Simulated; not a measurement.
## SnPt (model cell, started as zinc blende), mode at q = (0.25, -0.5, -0.25) of 22.9i cm⁻¹, pattern of space group no. 121: energy from the parent against largest atomic shift, fitted and tested on a withheld row

System: SnPt (model cell, started as zinc blende), mode at q = (0.25, -0.5, -0.25) of 22.9i cm⁻¹, pattern of space group no. 121, 4 Pt and 4 Sn in the cell. Cell as run: a = 5.907, b = 5.907, c = 7.234 Å, angles 65.9, 65.9, 90.0°, 8 atoms. From the study “What SnPt (model cell, started as zinc blende) distorts into”.

Method: DFT LDA, scalar-relativistic, plane waves, PAW. Settings shared by all rows: cutoff 420 eV, Methfessel-Paxton occupations, smearing width 0.15 eV. Each path keeps the symmetry of its pattern, so a lower phase may lie along a pattern not tried. Spin-orbit coupling is left out, which can matter for the heavy elements here. The starting cell was built on a prototype and not taken from a measurement, so the phase need not exist.

Computed values, one withheld:

```
largest atomic shift (Å)  energy from the parent (meV/atom)
                       0                              0.000
                    0.04                             -0.103
                    0.08                                  ?
                    0.14                             -1.154
                    0.22                             -2.446
                    0.32                             -3.738
                    0.45                             -3.026
                     0.6                              4.121
```

Q: Choose a law, fit it, and give the withheld energy from the parent (largest atomic shift = 0.08 Å).

**Law.** Measured from the parent, where it is zero, the energy is expanded in even powers of the amplitude, as for a mode whose two signs are alike. In symbols, E = c2 u² + c4 u⁴ + c6 u⁶, with energy from the parent in meV/atom.

**Fit.** Least squares on 6 rows gives c2 = -63.1962, c4 = 278.531 and c6 = -197.763.

```
largest atomic shift (Å)  computed      fit  computed − fit
                    0.04    -0.103  -0.1004         -0.0026
                    0.14    -1.154  -1.1331         -0.0209
                    0.22    -2.446  -2.4286         -0.0174
                    0.32    -3.738  -3.7630          0.0250
                    0.45    -3.026  -3.0179         -0.0081
                     0.6     4.121   4.1202          0.0008
```

The quadratic term is negative, so the parent is unstable along this mode; the fit's minimum lies at u = 0.363 Å, 3.94 meV/atom down.

**Prediction.** At largest atomic shift = 0.08 Å the law predicts -0.3931 meV/atom. The computed value is -0.403 meV/atom, 0.0099 below the prediction. The row lies between fitted rows, so this is an interpolation. The miss is smaller than the rms residual of the fit, 0.0155.

Measured cost of this study's runs, whether or not they are used above (LDA, SnPt, cutoff 420 eV), all on 4 threads of Arm Neoverse V2, shared host:

| run | atoms | k-mesh | q-mesh | runs | wall time |
| --- | --- | --- | --- | --- | --- |
| SCF | 2 | 6×6×6 | – | 1 | 0.55 s |
| cell relaxation | 2 | 6×6×6 | – | 1 | 2.7 s |
| cell relaxation | 2 | 12×12×12 | – | 2 | 4 to 7.4 s each |
| SCF | 2 | 12×12×12 | – | 1 | 1.6 s |
| DFPT phonons | 2 | 12×12×12 | – | 1 | 14 s |
| DFPT phonons | 2 | 12×12×12 | 4×4×4 | 1 | 6.4 min |
| SCF | 8 | 6×6×6 | – | 8 | 8.2 to 9 s each |

[Logs are printed without paths, hosts, clocks, repeated set-up lines and the standing remarks that a program may print on its own settings, such as how far it seeks lower states.]

[Hosts, paths, dates, database ids (printed as entryN), source tags and the programs' standing remarks are cut or masked in the printed files.]
